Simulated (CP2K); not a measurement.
# Core excitations of trimethylsilane

Wanted: line positions and strengths at the Si L₂,₃ edge of trimethylsilane.

Main program and level: CP2K 2026.2; linear-response TDDFT with core-valence separation, all-electron GAPW.

## Step 1: The structure

Bond lengths: C1–Si2 1.861 Å, Si2–C3 1.861 Å, Si2–C4 1.861 Å, C1–H5 1.094 Å, C1–H6 1.094 Å, C1–H7 1.094 Å, Si2–H8 1.485 Å, C3–H9 1.094 Å, C3–H10 1.094 Å, C3–H11 1.094 Å, C4–H12 1.094 Å, C4–H13 1.094 Å, C4–H14 1.094 Å. Angles: C1–Si2–C3 110.7°, C1–Si2–C4 110.7°, C1–Si2–H8 108.3°, C3–Si2–C4 110.7°, C3–Si2–H8 108.3°, C4–Si2–H8 108.3°, Si2–C1–H5 110.9°, Si2–C1–H6 111.0°, Si2–C1–H7 110.9°, H5–C1–H6 108.0°, H5–C1–H7 107.9°, H6–C1–H7 108.0°, Si2–C3–H9 110.9°, Si2–C3–H10 111.0°.

## Step 2: Geometry

The start structure is a rough guess, built from the bonding pattern.

Input file run.inp:

```
&GLOBAL
  PROJECT mol
  RUN_TYPE GEO_OPT
  PRINT_LEVEL LOW
  PREFERRED_DIAG_LIBRARY SCALAPACK
&END GLOBAL
&MOTION
  &GEO_OPT
    OPTIMIZER BFGS
    MAX_ITER 60
    MAX_FORCE 6.0E-4
    MAX_DR 6.0E-3
    RMS_DR 3.0E-3
  &END GEO_OPT
&END MOTION
&FORCE_EVAL
  &DFT
    BASIS_SET_FILE_NAME BASIS_MOLOPT_UZH
    POTENTIAL_FILE_NAME POTENTIAL_UZH
    CHARGE 0
    &MGRID
      CUTOFF 320
      REL_CUTOFF 40
    &END MGRID
    &SCF
      EPS_SCF 1.0E-6
      MAX_SCF 60
    &END SCF
    &XC
      &XC_FUNCTIONAL PBE
      &END XC_FUNCTIONAL
    &END XC
  &END DFT
  &SUBSYS
    &CELL
      ABC 12 12 12
      PERIODIC XYZ
    &END CELL
    &TOPOLOGY
      &CENTER_COORDINATES
      &END CENTER_COORDINATES
    &END TOPOLOGY
    &COORD
      C     0.177100    1.688800   -0.501100
      Si   -0.110600    0.112600    0.444800
      C    -1.531400   -0.841300   -0.285500
      C     1.432300   -0.926900    0.473100
      H    -0.719600    2.315800   -0.497100
      H     0.437600    1.478700   -1.542900
      H     0.994200    2.266300   -0.058400
      H    -0.458500    0.466800    1.844200
      H    -1.721800   -1.755700    0.284300
      H    -1.321300   -1.126000   -1.320900
      H    -2.447700   -0.243200   -0.279000
      H     1.729900   -1.214200   -0.539900
      H     2.263800   -0.379300    0.926900
      H     1.275900   -1.842300    1.051600
    &END COORD
    &KIND C
      BASIS_SET TZV2P-MOLOPT-PBE-GTH-q4
      POTENTIAL GTH-PBE-q4
    &END KIND
    &KIND Si
      BASIS_SET TZV2P-MOLOPT-PBE-GTH-q4
      POTENTIAL GTH-PBE-q4
    &END KIND
    &KIND H
      BASIS_SET TZV2P-MOLOPT-PBE-GTH-q1
      POTENTIAL GTH-PBE-q1
    &END KIND
  &END SUBSYS
&END FORCE_EVAL
```

Launch:

```console
$ OMP_NUM_THREADS=2 cp2k.psmp -i run.inp -o run.out
```

Numbers of over 12 decimals in the logs are rounded to 6 here.

Output:

```text
 [... set-up and first SCF ...]
    12 DIIS/Diag.  0.86E-06    1.2     0.00000058       -26.9649578277 -1.76E-11
  *** SCF run converged in    12 steps ***
  Electronic density on regular grids:        -26.0000000001       -0.0000000001
  Core density on regular grids:               25.9999999976       -0.0000000024
  Total charge density on r-space grids:       -0.0000000025
  Total charge density g-space grids:          -0.0000000025
  Overlap energy of the core charge distribution:               2.59883e-06
[...]
Total charge density on r-space grids:       -0.0000000025
  Total charge density g-space grids:          -0.0000000025
  Overlap energy of the core charge distribution:               2.22568e-06
  Self energy of the core charge distribution:                -64.316579
  Core Hamiltonian energy:                                     19.741218
  Hartree energy:                                              27.654344
  Exchange-correlation energy:                                -10.044586
  Total energy:                                               -26.965599
 ENERGY| Total FORCE_EVAL ( QS ) energy [hartree]            -26.965599
```

Wall time 68 s (2 threads of Arm Neoverse V2, shared host); peak memory 0.99 GiB.

The optimisation converged. Bond lengths (Å): C1–Si2 1.879, Si2–C3 1.879, Si2–C4 1.879, C–H 1.099, Si–H 1.501.

## Step 3: Si L₂,₃ edge, PBEh(45%), aug-pc-1

One atom of each bonding pattern is excited: Si2 (bonded to 3 C and H).

Input file run.inp:

```
&GLOBAL
  PROJECT mol
  RUN_TYPE ENERGY
  PRINT_LEVEL LOW
  PREFERRED_DIAG_LIBRARY SCALAPACK
&END GLOBAL
&FORCE_EVAL
  &DFT
    BASIS_SET_FILE_NAME EMSL_BASIS_SETS
    POTENTIAL_FILE_NAME POTENTIAL
    AUTO_BASIS RI_XAS MEDIUM
    CHARGE 0
    &MGRID
      CUTOFF 300
      REL_CUTOFF 50
      NGRIDS 5
    &END MGRID
    &QS
      METHOD GAPW
    &END QS
    &POISSON
      PERIODIC NONE
      PSOLVER WAVELET
    &END POISSON
    &SCF
      SCF_GUESS ATOMIC
      EPS_SCF 1.0E-07
      MAX_SCF 60
    &END SCF
    &RELATIVISTIC
      METHOD ZORA
      ZORA_TYPE MP
      TRANSFORMATION ATOM
    &END RELATIVISTIC
    &XC
      &XC_FUNCTIONAL
        &HYB_GGA_XC_PBEH
          _BETA 0.45
        &END HYB_GGA_XC_PBEH
      &END XC_FUNCTIONAL
      &HF
        FRACTION 0.45
        &MEMORY
          MAX_MEMORY 6000
        &END MEMORY
      &END HF
    &END XC
    &XAS_TDP
      &DONOR_STATES
        DEFINE_EXCITED BY_INDEX
        ATOM_LIST 2
        STATE_TYPES 2p
        N_SEARCH 8
        LOCALIZE
      &END DONOR_STATES
      TAMM_DANCOFF T
      N_EXCITED 16
      EXCITATIONS RCS_SINGLET
      EXCITATIONS RCS_TRIPLET
      SOC
      GRID Si 150 200
      &KERNEL
        RI_REGION 3
        &XC_FUNCTIONAL
          &HYB_GGA_XC_PBEH
            _BETA 0.45
          &END HYB_GGA_XC_PBEH
        &END XC_FUNCTIONAL
        &EXACT_EXCHANGE
          FRACTION 0.45
        &END EXACT_EXCHANGE
      &END KERNEL
    &END XAS_TDP
    &LOCALIZE
    &END LOCALIZE
  &END DFT
  &SUBSYS
    &CELL
      ABC 13 13 13
      PERIODIC NONE
    &END CELL
    &TOPOLOGY
      &CENTER_COORDINATES
      &END CENTER_COORDINATES
    &END TOPOLOGY
    &COORD
      C     0.178215    1.703663   -0.504388
      Si   -0.113451    0.115515    0.456730
      C    -1.545709   -0.848493   -0.285051
      C     1.444783   -0.934727    0.477628
      H    -0.719042    2.339312   -0.507745
      H     0.440103    1.489875   -1.551598
      H     0.999935    2.289431   -0.067597
      H    -0.464358    0.474149    1.871100
      H    -1.742293   -1.771083    0.279768
      H    -1.331627   -1.133139   -1.326397
      H    -2.470274   -0.253344   -0.285431
      H     1.741721   -1.221985   -0.542264
      H     2.286464   -0.390735    0.930118
      H     1.295535   -1.858439    1.055128
    &END COORD
    &KIND C
      BASIS_SET aug-pc-1
      POTENTIAL ALL
    &END KIND
    &KIND Si
      BASIS_SET aug-pc-1
      POTENTIAL ALL
    &END KIND
    &KIND H
      BASIS_SET aug-pc-1
      POTENTIAL ALL
    &END KIND
  &END SUBSYS
&END FORCE_EVAL
```

Output:

```text
[banner, memory and clock lines left out]
 [... set-up lines ...]
 [... banner ...]
 TOTAL NUMBERS AND MAXIMUM NUMBERS
  Total number of            - Atomic kinds:                                   3
                             - Atoms:                                         14
                             - Shell sets:                                    82
                             - Shells:                                        88
                             - Primitive Cartesian functions:                138
                             - Cartesian basis functions:                    194
                             - Spherical basis functions:                    186
  Maximum angular momentum of the orbital basis functions:                     2
 SCF PARAMETERS         Density guess:                                    ATOMIC
                        max_scf:                                              60
                        max_scf_history:                                       0
                        max_diis:                                              4
                        eps_scf:                                        1.00E-07
                        eps_scf_history:                                0.00E+00
                        eps_diis:                                       1.00E-01
                        eps_eigval:                                     1.00E-05
                        level_shift [a.u.]:                             0.000000
                        Mixing method:                           DIRECT_P_MIXING
                        No outer SCF
 Extrapolation method: initial_guess
 Number of electrons:                                                         42
 Number of occupied orbitals:                                                 21
 Number of molecular orbitals:                                                21
 Number of orbital functions:                                                186
 Number of independent orbital functions:                                    186
 SCF WAVEFUNCTION OPTIMIZATION
  Step     Update method      Time    Convergence         Total energy    Change
     1 P_Mix/Diag. 0.40E+00   12.6     0.88403464      -411.2176975862 -4.11E+02
     2 P_Mix/Diag. 0.40E+00    3.1     0.65996580      -410.7918235084  4.26E-01
     3 P_Mix/Diag. 0.40E+00    3.1     0.46455353      -410.6308998125  1.61E-01
     4 P_Mix/Diag. 0.40E+00    3.1     0.32805407      -410.5728438141  5.81E-02
     5 P_Mix/Diag. 0.40E+00    3.0     0.23258177      -410.5523621873  2.05E-02
     6 P_Mix/Diag. 0.40E+00    3.0     0.16475119      -410.5453826723  6.98E-03
     7 P_Mix/Diag. 0.40E+00    3.0     0.11622081      -410.5431637977  2.22E-03
     8 P_Mix/Diag. 0.40E+00    3.1     0.08152899      -410.5425657388  5.98E-04
     9 DIIS/Diag.  0.76E-03    3.0     0.07268596      -410.5424814475  8.43E-05
    10 DIIS/Diag.  0.37E-04    3.0     0.00011615      -410.5427729281 -2.91E-04
    11 DIIS/Diag.  0.11E-04    2.9     0.00002135      -410.5427729339 -5.80E-09
    12 DIIS/Diag.  0.10E-04    3.0     0.00002098      -410.5427729340 -1.18E-10
    13 DIIS/Diag.  0.14E-05    3.1     0.00001664      -410.5427729342 -2.17E-10
    14 DIIS/Diag.  0.26E-06    3.1     0.00000130      -410.5427729342 -1.53E-11
    15 DIIS/Diag.  0.80E-07    3.0     0.00000008      -410.5427729342 -7.96E-13
  *** SCF run converged in    15 steps ***
  Electronic density on regular grids:        -30.4237753037       11.5762246963
  Core density on regular grids:               42.0000000000       -0.0000000000
  Hard and soft densities (Lebedev):         -241.0845463678     -229.5083221785
  Total Rho_soft + Rho1_hard - Rho1_soft      -41.9999994930
  Total charge density (r-space):               0.0000005070
  Total Rho_soft + Rho0_soft (g-space):         0.0000001239
  Overlap energy of the core charge distribution:               6.15497e-06
  Self energy of the core charge distribution:               -227.103387
  Core Hamiltonian energy:                                   -179.824632
  Hartree energy:                                              72.728066
  Exchange-correlation energy:                                 -7.972501
  Hartree-Fock Exchange energy:                               -17.761807
  GAPW| Exc from hard and soft atomic rho1:                   -15.004652
  GAPW| local Eh = 1 center integrals:                        -35.603866
  Total energy:                                              -410.542773
  !===========================================================================!
  !                              XAS TDP                                      !
  !    Starting TDDFPT driven X-rays absorption spectroscopy calculations     !
  !===========================================================================!
  # Create and initialize the XAS_TDP environment
 LOCALIZE| The spread relative to a set of orbitals is computed
 LOCALIZE| Orbitals to be localized: Those with index between          1 and        8
 LOCALIZE| Spread defined by the Berry phase operator
 LOCALIZE| Optimal unitary transformation generated by Jacobi algorithm
  XAS_TDP| Reference calculation: Restricted Closed-Shell Kohn-Sham
  XAS_TDP| Tamm-Dancoff Approximation (TDA): On
  XAS_TDP| Transition Dipole Representation: VELOCITY
  XAS_TDP| EPS_PGF_XAS: 1.0E-05 (= EPS_PGF_ORB)
  XAS_TDP| EPS_FILTER: 1.0E-10
  XAS_TDP| Radial Grid(s) Info: Kind,  na,  nr
                                  Si, 150, 200
  XAS_TDP| RI Region's Radius:  3.00 Ang
  XAS_TDP| XC Kernel Functional(s) used for the kernel:
 [... set-up lines ...]
  XAS_TDP| Exact Exchange Kernel: Yes
  EXACT_EXCHANGE| Scale: 0.450
  EXACT_EXCHANGE| Potential : Coulomb
  EXACT_EXCHANGE| EPS_SCREENING: 1.0E-08
  XAS_TDP| Overlap matrix occupation:  1.00
  # Localizing core orbitals for better identification
    Spread Functional     sum_in -w_i ln(|z_in|^2)    sum_in w_i(1-|z_in|^2)
                          sum_in w_i(1-|z_in|^2)/n
    Initial Spread (Berry) :                 8.2941695892        8.0251211779
                                             1.0031401472
    Localization by iterative Jacobi rotation
    Localization  for spin   1 converged in   2521 iterations
    Spread Functional     sum_in -w_i ln(|z_in|^2)    sum_in w_i(1-|z_in|^2)
                          sum_in w_i(1-|z_in|^2)/n
    Total Spread (Berry) :                   1.4862239219        1.4821218166
                                             0.1852652271
  # Diagonalize localized MOs wrt the KS matrix in the subspace of each excited
    atom for better donor state identification.
  # Assign the relevant subset of the    8  lowest energy MOs to excited atoms
                    Associated    Associated        Distance to   MO spread (Ang^2)
  Spin  MO index    atom index     atom kind    MO center (Ang)   -w_i ln(|z_ij|^2)
     1         1             2            Si          6.403E-07           4.682E-03
     1         5             2            Si          3.570E-05           1.074E-01
     1         6             2            Si          3.483E-05           1.017E-01
     1         7             2            Si          5.848E-05           1.016E-01
     1         8             2            Si          5.857E-05           1.017E-01
  # Integrating the xc kernel on the atomic grids ...
      Excited atom, natoms in RI_REGION:
                 2                   14
  # Computing the RI 3-center Coulomb integrals ...
  # Computing the RI 3-center Exchange integrals for batch    1(/   1) of 1 atoms of kind: Si
  # Start of calculations for donor state of type 2p for atom   2 of kind Si
    The following localized MO(s) have been associated with the donor state(s)
    based on the overlap with the components of a minimal STO basis:
                                             Spin   MO index     overlap(sum)
                                                1          6          1.64882
                                                1          7          1.44383
                                                1          8          1.40570
    The next best overlap for spin 1 is 0.00023 for MO with index    5
    Mulliken population analysis retricted to the associated MO(s) yields:
                                                  Spin  MO index     charge
                                                     1         6      1.001
                                                     1         7      1.000
                                                     1         8      1.000
    Calculations done:
    First singlet XAS excitation energy (eV):                101.753248
    First triplet XAS excitation energy (eV):                101.550850
    First SOC XAS excitation energy (eV):                    101.394904
  !===========================================================================!
  !     End of TDDFPT driven X-rays absorption spectroscopy calculations      !
  !===========================================================================!
 ENERGY| Total FORCE_EVAL ( QS ) energy [hartree]           -410.542773
```

Wall time 66 s (2 threads); peak memory 1.9 GiB; 1.9 min of CPU time.

186 basis functions. The leading line of an atom is its first one with 35 % of the strongest within 2.5 eV of its lowest line over the strength cut. The first lines with a strength over 0.0003, states within 0.01 eV together:

```csv
atom,energy (eV),states,"strength, one atom"
Si2 (bonded to 3 C and H),101.51,2,0.0021
,101.57,1,0.0003
,101.65,3,0.0007
,101.74,2,0.0005
,101.82,2,0.0042
,101.83,2,0.0020
,101.95,1,0.0017
```

Broadened with Gaussians of full width 0.5 eV, alike atoms added (oscillator strength per eV; rows of zeros left out):

| E (eV) | sum |
| --- | --- |
| 101.25 | 0.003 |
| 101.50 | 0.011 |
| 101.75 | 0.021 |
| 102.00 | 0.025 |
| 102.25 | 0.023 |
| 102.50 | 0.029 |
| 102.75 | 0.044 |
| 103.00 | 0.035 |
| 103.25 | 0.029 |
| 103.50 | 0.034 |
| 103.75 | 0.028 |
| 104.00 | 0.026 |
| 104.25 | 0.022 |
| 104.50 | 0.013 |

## Step 4: GW2X correction, Si L₂,₃ edge

Changed: GW2X switched on. The orbitals of the earlier run with this functional and basis are copied in, so most of the SCF is skipped.

run.inp: that of step 3 with these lines changed.

```diff
@@ -25,3 +25,3 @@
     &SCF
-      SCF_GUESS ATOMIC
+      SCF_GUESS RESTART
       EPS_SCF 1.0E-07
@@ -72,2 +72,4 @@
       &END KERNEL
+      &GW2X
+      &END GW2X
     &END XAS_TDP
```

Output:

```text
 [... SCF ...]
 Total energy:                                              -410.542773
 [...]
  # Start of calculations for donor state of type 2p for atom   2 of kind Si
    The following localized MO(s) have been associated with the donor state(s)
    based on the overlap with the components of a minimal STO basis:
                                             Spin   MO index     overlap(sum)
                                                1          6          1.64882
                                                1          7          1.44383
                                                1          8          1.40570
    The next best overlap for spin 1 is 0.00023 for MO with index    5
    Mulliken population analysis retricted to the associated MO(s) yields:
                                                  Spin  MO index     charge
                                                     1         6      1.001
                                                     1         7      1.000
                                                     1         8      1.000
    - GW2X correction for donor MO with spin  1 and MO index    6:
                             iteration                convergence (eV)
                                     1                        6.927617
                                     2                        0.346724
                                     3                        0.008494
      Final GW2X shift for this donor MO (eV):   3.287873
    - GW2X correction for donor MO with spin  1 and MO index    7:
                             iteration                convergence (eV)
                                     1                        5.650380
[...]
Final GW2X shift for this donor MO (eV):   3.283605
    - GW2X correction for donor MO with spin  1 and MO index    8:
                             iteration                convergence (eV)
[...]
4                        0.091018
                                     5                        0.003239
      Final GW2X shift for this donor MO (eV):   3.284230
    Calculations done:
    First singlet XAS excitation energy (eV):                105.037055
    First triplet XAS excitation energy (eV):                104.838324
    First SOC XAS excitation energy (eV):                    104.681623
    Ionization potentials for XPS (GW2X + SOC):              107.192119
                                                             106.597474
                                                             106.590676
  !===========================================================================!
  !     End of TDDFPT driven X-rays absorption spectroscopy calculations      !
  !===========================================================================!
 ENERGY| Total FORCE_EVAL ( QS ) energy [hartree]           -409.274495
```

It took 25 s on 2 threads; peak memory 2 GiB; 44 s of CPU time.

The closing ENERGY line (-409.274 Ha) differs from the SCF total energy (-410.543 Ha); it is printed after the GW2X step and isn't used here.

The lowest line over the strength cut lies at 104.80 eV, against 101.51 eV (PBEh(45%), aug-pc-1).

Core ionisation energies at this level: Si2 106.59/106.60/107.19 eV; the 2p½ level lies 0.60 eV above the 2p3/2 pair.

[end of part 1 of 2]

[Banner, clock and machine lines of the logs are left out without a mark of their own.]

[Logs are printed without paths, hosts, clocks, repeated set-up lines and the standing remarks that a program may print on its own settings, such as how far it seeks lower states.]

[Hosts, paths, dates, database ids (printed as entryN), source tags and the programs' standing remarks are cut or masked in the printed files.]
